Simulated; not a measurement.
# Bi2Te3 quintuple layer monolayer in a perpendicular field, part 2 of 3

Aim: how the Bi2Te3 quintuple layer monolayer screens a field along its normal, and what the field does to its bands. A positive field points along +c.

Plane-wave DFT, PBE-D3(BJ), built-in PAW (the session's first sound run).

So far. Step 2 (Relaxing the slab): The lattice constant a goes from 4.440 to 4.354 Å.

## 3. Single point, field 0

A sawtooth potential applies the field, turning back in the middle of the vacuum. With the dipole correction the typed value is the field outside the slab. The induced dipole is small, so the SCF threshold is tight.

The cell differs from the one that the last finished run ended in (c 45.400 → 25.569 Å).

input.yaml

```yaml
crystal:
  lattice:
    - [4.3536204434, 0.0, 0.0]
    - [-2.1768102217, 3.7703459024, 0.0]
    - [0.0, 0.0, 25.5685411696]
  atoms:
    - { symbol: Te, position: [0.3333333333, 0.6666666667, 0.3519950528] }
    - { symbol: Bi, position: [0.6666666667, 0.3333333333, 0.4199570295] }
    - { symbol: Te, position: [0.0, 0.0, 0.5] }
    - { symbol: Bi, position: [0.3333333333, 0.6666666667, 0.5800429705] }
    - { symbol: Te, position: [0.6666666667, 0.3333333333, 0.6480049472] }
kpoints:
  mp_grid: { grid: [12, 12, 1] }
  band_path:
    path: [[0, 0, 0], [0.5, 0, 0], [0.33333333, 0.33333333, 0], [0, 0, 0]]
    npoints: 16
hamiltonian:
  xc: pbe
  dispersion: d3bj
scf:
  occupations: { method: fermi_dirac, width: 0.02585 }
  convergence: { dr2_threshold: 1.0e-10 }
efield:
  axis: 3
  dipole_correction: true
  ramp_position: 0.97
  ramp_width: 0.06
  amplitude: 0
output:
  dos: { projected: true, e_range: [-6, 5] }
  bader: true
  write_potential: true
  write_density: true
  volumetric_format: npy
  elf: true
```

Started as:

```console
$ dft run input.yaml --threads 4 --pin off --max-ram 6144MiB --backend cpu --events-out ev --progress --plain --runs-dir out
```

Numbers of over 12 decimals in the logs are rounded to 6 here.

What it wrote:

```text
[...]
Crystal: 5 atoms, lattice volume = 419.699 Å³
Basis set: ecut = 420 eV, 8275 PW (Γ)
Bands: 47, of which v1, the nominal top of the filled ones, is band 39 counted from 1 (38 counted from 0)
Symmetry: 6 space group operations
k-points: 19 of 144 (time reversal used)
[...]
SCF iter   1: F=—  HF=-45735.896622 eV  |F-HF|=—  |Δ(HF+E_count)|=         —  Δρ=1.30e-3  dr2=9.19e-2  ethr=1.77e-3  p=0.000 e·Å  D=1.51e-13 V/Å  ΔV_dip=-0.00 eV  dr2_dipole=1.02e-8  V_vac-E_F(+/−)=4.63/4.63 eV  ⟨swp⟩=10.9  Hψ=4412  notcnv=0  defer=3
efield: sawtooth ramp at fractional position 0.9700 (set: `efield.ramp_position`, or a place that a band, a saddle search or an elastic batch's reference lends), width 0.0600; the density the first Hamiltonian is built on has a dipole p = 0.000 e·Å; the dipole correction subtracts the counter field D = 1.51e-13 V/Å, which shifts the + side's vacuum level by -0.00 eV against the − side's; the planar-averaged density in the ramp window peaks in size at 1.1e-6 e/Å³
[...]
SCF iter   2: F=—  HF=-45735.906312 eV  |F-HF|=—  |Δ(HF+E_count)|=   9.69e-3  Δρ=1.79e-3  dr2=1.60e-1  ethr=1.18e-4  p=0.000 e·Å  D=1.97e-5 V/Å  ΔV_dip=-0.00 eV  dr2_dipole=1.88e-7  V_vac-E_F(+/−)=4.90/4.90 eV  ⟨swp⟩=3.6  Hψ=1428  notcnv=0  defer=27
[...]
SCF iter  13: F=-45735.891562 eV  HF=-45735.891562 eV  |F-HF|=2.91e-11  |Δ(HF+E_count)|=  9.46e-11  Δρ=4.37e-8  dr2=1.17e-11  ethr=1.00e-12  p=0.000 e·Å  D=3.95e-8 V/Å  ΔV_dip=-0.00 eV  dr2_dipole=5.65e-13  V_vac-E_F(+/−)=4.82/4.82 eV  ⟨swp⟩=10.8  Hψ=2546  notcnv=0
SCF 1 converged in 13 iterations: F = -45735.891562 eV  dr2 = 1.17e-11
[...]
NSCF: frozen V_eff on 49 k-points
efield: sawtooth ramp at fractional position 0.9700 (kept from the solve that this one continues, or follows in the run), width 0.0600; the density the first Hamiltonian is built on has a dipole p = 0.000 e·Å; the dipole correction subtracts the counter field D = 3.95e-8 V/Å, which shifts the + side's vacuum level by -0.00 eV against the − side's; the planar-averaged density in the ramp window peaks in size at 6.3e-7 e/Å³
[...]
SCF converged after 13 iterations
Free energy (F): -45735.891562 eV
[...]
Internal energy: -45735.891562 eV  (E = F + TS)
E sigma→0 (E₀):  -45735.891562 eV
Fermi energy:    0.862045 eV
Dipole field:    D = -0.000001 V/Å  (p = -0.000002 e·Å, saw-weighted, corrected)
Work function:   Φ+ = 4.8174 eV   Φ− = 4.8174 eV
Levels:          The Fermi level and band energies are counted from a zero that moves with the ramp; work functions are not
[...]
--- Band table (eV; the first three rows and the last of 19) ---
  k-point 0: bands = [... 35 lower, -0.5172, -0.1399, 0.0130, 0.0130, 1.3557, 1.9116, 1.9116, 2.7386, ... 4 higher]
  k-point 1: bands = [... 35 lower, -0.5700, -0.0699, 0.0514, 0.2819, 1.5797, 2.0057, 2.0227, 2.7123, ... 4 higher]
  k-point 2: bands = [... 35 lower, -0.8656, -0.0726, 0.0559, 0.2611, 1.7986, 2.2601, 2.3425, 3.1046, ... 4 higher]
  k-point 18: bands = [... 35 lower, -1.9965, -0.8671, -0.1512, -0.1512, 2.2145, 2.8849, 2.8849, 4.1694, ... 4 higher]
--- Bader charges: 5 sites ---
  site symbol  charge [e]  shift [e]
     0     Te     -0.4173     0.0000
     1     Bi      0.7303     0.0000
     2     Te     -0.6259     0.0000
     3     Bi      0.7303     0.0000
     4     Te     -0.4173     0.0000
  estimated error of the sums over rays = 5.0e-4 e
```

The job ended after 17 s (4 threads of Intel Xeon 6975P-C (Granite Rapids), shared host; peak memory 1.2 GiB; 68 s of CPU time).

Reading the cycles: dr2 is the Hartree energy of the density residual (eV), the measure of convergence; HF is the Harris–Foulkes estimate of the energy, which meets the free energy F at convergence.

This step gave:

```yaml
gap_on_the_k_mesh: 1.069 eV
dipole_along_the_normal: -1.53e-6 e·Å
gap_along_the_path: 1.055 eV
smallest_direct_gap_along_the_path: 1.296 eV
ionisation_energy_upper_face: 5.378 eV
electron_affinity_upper_face: 4.324 eV
gap_the_smaller_of_path_and_mesh: 1.055 eV
```

Running mean over a fixed 2.7 Å (it still follows the layers) of the planar mean; the ramp of the sawtooth is left out. Table of electron's electrostatic potential energy less the Fermi level by z:

z (Å), electron's electrostatic potential energy less the Fermi level (eV) and a bar from the least value:
```
      3.0       4.82 ##############################
      3.5       4.82 ##############################
      4.0       4.82 ##############################
      4.5       4.82 ##############################
      5.0       4.81 ##############################
      5.5       4.80 ##############################
      6.0       4.76 ##############################
      6.5       4.58 #############################
      7.0       3.91 ###########################
      7.5       3.02 #########################
      8.0       2.26 #######################
      8.5       0.91 ###################
      9.0      -0.91 #############
      9.5      -3.32 ######
     10.0      -4.79 ##
     10.5      -5.37 
     11.0      -5.39 
     11.5      -4.51 ###
     12.0      -2.86 #######
     12.5      -1.24 ############
     13.0      -1.10 #############
     13.5      -2.62 ########
     14.0      -4.31 ###
     14.5      -5.33 
     15.0      -5.41 
     15.5      -4.91 #
     16.0      -3.59 #####
     16.5      -1.23 ############
     17.0       0.69 ##################
     17.5       2.11 ######################
     18.0       2.93 ########################
     18.5       3.77 ###########################
     19.0       4.53 #############################
     19.5       4.74 ##############################
     20.0       4.80 ##############################
     20.5       4.81 ##############################
     21.0       4.82 ##############################
     21.5       4.82 ##############################
     22.0       4.82 ##############################
     22.5       4.82 ##############################
```

The density of states has structure finer than the step of the table below, so its rows give means over 0.25 eV, whole bins alone (the curve runs from -6 to 2.49 eV). Peaks (eV: height): -3.740: 9.87, -2.330: 9.41, -1.560: 15.8, -1.150: 13.3, -0.600: 11.1, 1.310: 14.1, 1.830: 15.8.

Density of states against energy, zero at the Fermi level of the run, which the smearing sets inside the gap; means over each step:

energy (eV), density of states (states/eV a cell) and a bar:
```
    -5.25        0.0 
    -5.00        0.8 ###
    -4.75        2.1 ########
    -4.50        1.7 #######
    -4.25        2.0 ########
    -4.00        2.3 #########
    -3.75        4.2 ################
    -3.50        4.4 #################
    -3.25        4.6 ##################
    -3.00        4.6 ##################
    -2.75        5.0 ####################
    -2.50        5.2 ####################
    -2.25        4.7 ##################
    -2.00        2.8 ###########
    -1.75        2.3 #########
    -1.50        5.6 ######################
    -1.25        5.5 ######################
    -1.00        6.5 #########################
    -0.75        4.7 ###################
    -0.50        1.3 #####
    -0.25        0.0 
     0.00        0.0 
     0.25        0.0 
     0.50        0.1 
     0.75        0.4 ##
     1.00        2.2 #########
     1.25        5.8 #######################
     1.50        5.9 #######################
     1.75        7.6 ##############################
     2.00        2.2 #########
     2.25        1.5 ######
```

Projected DOS per atom over height of the atomic layer and energy from the Fermi level. Layers: Te Bi Te Bi Te from below.

Ten even steps from '_' (0.00 states/eV) to '@' (2.20 states/eV), each cell a mean:
```
__......__
++**__**++
++%%__%%++
::==__==::
__________
__________
__________
..__..__..
##..%%..##
##__@@__##
**..++..**
--::..::--
++--::--++
++==--==++
==========
--======--
::------::
....::....
..::::::..
__________
__________
__________
```
Columns: height of the atomic layer (Å) from 9 to 16.6 (not evenly spaced); rows upwards: energy from the Fermi level (eV) from -5.96 to 2.41.

The electronic bands at the labelled points (eV, zero at the Fermi level of the run, which the smearing sets inside the gap):

```csv
point,band 36,band 37,band 38,band 39,band 40,band 41,band 42,band 43
Γ,-1.38,-1.00,-0.85,-0.85,0.49,1.05,1.05,1.88
halfway,-1.85,-1.48,-0.88,-0.68,0.96,1.59,1.85,2.53
M,-2.35,-1.65,-1.21,-1.09,0.98,1.66,1.70,2.79
halfway,-2.65,-1.54,-1.20,-0.93,1.42,1.60,1.90,3.07
K,-2.86,-1.73,-1.01,-1.01,1.35,2.02,2.02,3.31
halfway,-2.00,-1.24,-0.89,-0.73,1.24,1.69,1.70,2.50
Γ,-1.38,-1.00,-0.85,-0.85,0.49,1.05,1.05,1.88
```

ELF in the ca plane at fractional y = 0.333, with atoms of Bi and Te within 0.2 Å of it. It is the smooth field of the valence electrons, not physical close to the nuclei.

Ten even steps from '0' (0.00) to '9' (0.72), each cell a mean:
```
00000000000000013456654455433565421235788899
00000000000000000122334555653222110147865679
00000000000000000001235422564100000257631148
00000000000000000000245322364200000257520038
00000000000000000001235422564110000257641158
00000000000000001223344556653222111147876689
00000000000000023566655444434566422235788899
00000000000000246888876432236888643344456654
00000000000001358999887421258998744444321110
00000000000001257999887421258998744444322111
00000000000000136888875432236888633334467765
```
Columns run along c (16.0 Å, from fractional 0.07 to 0.70 of the cell), rows up along a (4.4 Å). Atoms in or near the plane, at fractional coordinates: Bi at (0.42, 0.67), Te at (0.65, 0.67).

Electrostatic potential energy in the ca plane at fractional y = 0.333, with atoms of Bi and Te within 0.2 Å of it. With pseudopotentials it is smooth inside the atoms' cores, unlike the true potential.

Values in eV, 6 rows by 16 columns, each cell a mean:
```
  6   6   6   6   6   5   5   2 -11 -12   2   4   3   1  -9  -6
  6   6   6   6   6   6   5   0 -30 -32  -1   5   4  -2  -3  -6
  6   6   6   6   6   6   5   1 -28 -30   0   4   4  -1  -6  -8
  6   6   6   6   6   5   4   2  -4  -5   2   3   2   1  -4  -2
  6   6   6   6   6   5   2  -1   3   3   1   0  -1  -2   3   5
  6   6   6   6   6   5   3   0   2   2   1   1   0  -1   3   4
```
Columns run along c (16.0 Å, from fractional 0.07 to 0.70 of the cell; values clipped at the 3rd and 97th percentile), rows up along a (4.4 Å). Atoms in or near the plane, at fractional coordinates: Bi at (0.42, 0.67), Te at (0.65, 0.67).

Valence density in the ca plane at fractional y = 0.333, with atoms of Bi and Te within 0.2 Å of it. It is the smooth field of the valence electrons, not physical close to the nuclei.

Values in units of 1e0 e/Å³, 6 rows by 16 columns, each cell a mean:
```
0.0 0.0 0.0 0.0 0.0 0.0 0.0 0.1 0.6 0.7 0.1 0.1 0.1 0.2 0.7 0.5
0.0 0.0 0.0 0.0 0.0 0.0 0.0 0.1 3.3 3.9 0.2 0.0 0.0 0.2 6.4 3.9
0.0 0.0 0.0 0.0 0.0 0.0 0.0 0.1 2.6 3.0 0.2 0.0 0.0 0.2 4.4 2.7
0.0 0.0 0.0 0.0 0.0 0.0 0.1 0.2 0.3 0.3 0.1 0.1 0.1 0.2 0.3 0.2
0.0 0.0 0.0 0.0 0.0 0.0 0.1 0.2 0.1 0.1 0.2 0.2 0.2 0.2 0.1 0.0
0.0 0.0 0.0 0.0 0.0 0.0 0.1 0.2 0.1 0.1 0.2 0.2 0.2 0.2 0.1 0.1
```
Columns run along c (16.0 Å, from fractional 0.07 to 0.70 of the cell), rows up along a (4.4 Å). Atoms in or near the plane, at fractional coordinates: Bi at (0.42, 0.67), Te at (0.65, 0.67).

The gap is 1.05 eV, with the valence edge 5.38 eV and the conduction edge 4.32 eV under the upper vacuum level. Spin-orbit coupling, left out in this run, matters for the bands of elements this heavy.

## 4. Atoms held, field 0.1 V/Å

Changes to input.yaml since step 3:

```diff
@@ -27,6 +27,4 @@
   ramp_width: 0.06
-  amplitude: 0
+  amplitude: 0.1
 output:
-  dos: { projected: true, e_range: [-6, 5] }
-  bader: true
   write_potential: true
@@ -34,2 +32 @@
   volumetric_format: npy
-  elf: true
```

What it wrote:

```text
[...]
Crystal: 5 atoms, lattice volume = 419.699 Å³
Basis set: ecut = 420 eV, 8275 PW (Γ)
Bands: 47, of which v1, the nominal top of the filled ones, is band 39 counted from 1 (38 counted from 0)
Symmetry: 6 space group operations
k-points: 19 of 144 (time reversal used)
[...]
k-point 0: bands = [... 35 lower, -0.5184, -0.1397, 0.0126, 0.0126, 1.3552, 1.9111, 1.9111, 2.7381, ... 4 higher]
  k-point 1: bands = [... 35 lower, -0.5705, -0.0706, 0.0509, 0.2816, 1.5791, 2.0051, 2.0222, 2.7117, ... 4 higher]
  k-point 2: bands = [... 35 lower, -0.8660, -0.0732, 0.0554, 0.2607, 1.7979, 2.2596, 2.3418, 3.1040, ... 4 higher]
  k-point 18: bands = [... 35 lower, -1.9930, -0.8676, -0.1524, -0.1510, 2.2139, 2.8820, 2.8865, 4.1689, ... 4 higher]
[key lines of the parts left out:]
SCF converged after 16 iterations
Free energy (F): -45735.896080 eV
Fermi energy:    0.861631 eV
Dipole field:    D = 0.038957 V/Å  (p = 0.090356 e·Å, saw-weighted, corrected)
```

Run time: 12 s. Hardware: 4 threads; peak memory 1.1 GiB; 48 s of CPU time.

The dipole is 0.0904 e·Å, and the gap 1.054 eV.

## 5. Atoms held, field -0.1 V/Å

Changes to input.yaml since step 4:

```diff
@@ -27,3 +27,3 @@
   ramp_width: 0.06
-  amplitude: 0.1
+  amplitude: -0.1
 output:
```

What it wrote:

```text
[...]
Crystal: 5 atoms, lattice volume = 419.699 Å³
Basis set: ecut = 420 eV, 8275 PW (Γ)
Bands: 47, of which v1, the nominal top of the filled ones, is band 39 counted from 1 (38 counted from 0)
Symmetry: 6 space group operations
k-points: 19 of 144 (time reversal used)
[...]
k-point 0: bands = [... 35 lower, -0.5184, -0.1397, 0.0126, 0.0126, 1.3552, 1.9111, 1.9111, 2.7381, ... 4 higher]
  k-point 1: bands = [... 35 lower, -0.5705, -0.0706, 0.0509, 0.2816, 1.5791, 2.0051, 2.0222, 2.7117, ... 4 higher]
  k-point 2: bands = [... 35 lower, -0.8660, -0.0732, 0.0554, 0.2607, 1.7979, 2.2596, 2.3418, 3.1040, ... 4 higher]
  k-point 18: bands = [... 35 lower, -1.9930, -0.8676, -0.1524, -0.1510, 2.2139, 2.8820, 2.8865, 4.1689, ... 4 higher]
[key lines of the parts left out:]
SCF converged after 16 iterations
Free energy (F): -45735.896080 eV
Fermi energy:    0.861631 eV
Dipole field:    D = -0.038955 V/Å  (p = -0.090353 e·Å, saw-weighted, corrected)
```

Elapsed: 12 s, on 4 threads; peak memory 1.1 GiB.

The dipole is -0.0904 e·Å, and the gap 1.054 eV.

## 6. Single point, field 0.2 V/Å

Changes to input.yaml since step 5:

```diff
@@ -27,3 +27,3 @@
   ramp_width: 0.06
-  amplitude: -0.1
+  amplitude: 0.2
 output:
```

What it wrote:

```text
[...]
Crystal: 5 atoms, lattice volume = 419.699 Å³
Basis set: ecut = 420 eV, 8275 PW (Γ)
Bands: 47, of which v1, the nominal top of the filled ones, is band 39 counted from 1 (38 counted from 0)
Symmetry: 6 space group operations
k-points: 19 of 144 (time reversal used)
[...]
k-point 0: bands = [... 35 lower, -0.5220, -0.1392, 0.0111, 0.0111, 1.3536, 1.9094, 1.9094, 2.7364, ... 4 higher]
  k-point 1: bands = [... 35 lower, -0.5721, -0.0724, 0.0494, 0.2807, 1.5774, 2.0035, 2.0205, 2.7100, ... 4 higher]
  k-point 2: bands = [... 35 lower, -0.8675, -0.0748, 0.0539, 0.2594, 1.7960, 2.2579, 2.3399, 3.1024, ... 4 higher]
  k-point 18: bands = [... 35 lower, -1.9904, -0.8691, -0.1547, -0.1517, 2.2122, 2.8780, 2.8870, 4.1672, ... 4 higher]
[key lines of the parts left out:]
SCF converged after 15 iterations
Free energy (F): -45735.909634 eV
Fermi energy:    0.860374 eV
Dipole field:    D = 0.077920 V/Å  (p = 0.180729 e·Å, saw-weighted, corrected)
```

Elapsed: 12 s, on 4 threads; peak memory 1.1 GiB.

The dipole is 0.181 e·Å, and the gap 1.053 eV.

## 7. Single point, field -0.2 V/Å

Changes to input.yaml since step 6:

```diff
@@ -27,3 +27,3 @@
   ramp_width: 0.06
-  amplitude: 0.2
+  amplitude: -0.2
 output:
```

What it wrote:

```text
[...]
Crystal: 5 atoms, lattice volume = 419.699 Å³
Basis set: ecut = 420 eV, 8275 PW (Γ)
Bands: 47, of which v1, the nominal top of the filled ones, is band 39 counted from 1 (38 counted from 0)
Symmetry: 6 space group operations
k-points: 19 of 144 (time reversal used)
[...]
k-point 0: bands = [... 35 lower, -0.5220, -0.1392, 0.0111, 0.0111, 1.3536, 1.9094, 1.9094, 2.7364, ... 4 higher]
  k-point 1: bands = [... 35 lower, -0.5721, -0.0724, 0.0494, 0.2807, 1.5774, 2.0035, 2.0205, 2.7100, ... 4 higher]
  k-point 2: bands = [... 35 lower, -0.8675, -0.0748, 0.0539, 0.2594, 1.7960, 2.2579, 2.3399, 3.1024, ... 4 higher]
  k-point 18: bands = [... 35 lower, -1.9904, -0.8691, -0.1547, -0.1517, 2.2122, 2.8780, 2.8870, 4.1672, ... 4 higher]
[key lines of the parts left out:]
SCF converged after 14 iterations
Free energy (F): -45735.909634 eV
Fermi energy:    0.860375 eV
Dipole field:    D = -0.077927 V/Å  (p = -0.180744 e·Å, saw-weighted, corrected)
```

Run time: 12 s. Hardware: 4 threads; peak memory 1.1 GiB.

The dipole is -0.181 e·Å, and the gap 1.053 eV.

## 8. Single point, field 0.35 V/Å

Changes to input.yaml since step 7:

```diff
@@ -27,4 +27,6 @@
   ramp_width: 0.06
-  amplitude: -0.2
+  amplitude: 0.35
 output:
+  dos: { projected: true, e_range: [-6, 5] }
+  bader: true
   write_potential: true
@@ -32 +34,2 @@
   volumetric_format: npy
+  elf: true
```

What it wrote:

```text
[...]
Crystal: 5 atoms, lattice volume = 419.699 Å³
Basis set: ecut = 420 eV, 8275 PW (Γ)
Bands: 47, of which v1, the nominal top of the filled ones, is band 39 counted from 1 (38 counted from 0)
Symmetry: 6 space group operations
k-points: 19 of 144 (time reversal used)
[...]
k-point 18: bands = [... 35 lower, -1.9886, -0.8734, -0.1599, -0.1548, 2.2073, 2.8697, 2.8854, 4.1625, ... 4 higher]
--- Bader charges: 5 sites ---
  site symbol  charge [e]  shift [e]
     0     Te     -0.4494     0.0000
     1     Bi      0.7355     0.0000
     2     Te     -0.6257     0.0000
     3     Bi      0.7245     0.0000
     4     Te     -0.3848     0.0000
  estimated error of the sums over rays = 5.2e-4 e
[key lines of the parts left out:]
SCF converged after 15 iterations
Free energy (F): -45735.946918 eV
Fermi energy:    0.856867 eV
Dipole field:    D = 0.136412 V/Å  (p = 0.316394 e·Å, saw-weighted, corrected)
```

Run time: 18 s. Hardware: 4 threads; peak memory 1.2 GiB.

The dipole is 0.316 e·Å, and the gap 1.050 eV.

(Part 2 of 3 ends here.)

[Logs are printed without paths, hosts, clocks, repeated set-up lines and the standing remarks that a program may print on its own settings, such as how far it seeks lower states.]

[Hosts, paths, dates, database ids (printed as entryN), source tags and the programs' standing remarks are cut or masked in the printed files.]

[Maps of the electrostatic potential energy from the program leave out the sawtooth potential of an applied field or a dipole correction, so their vacuum need not be flat; planar profiles and work functions include it.]

[The density of states shown here was stored with 400 of the rows of the run's finer table, so its peaks can read low, often by over a quarter, or be missed, and its means over a window can be off by a tenth or more.]
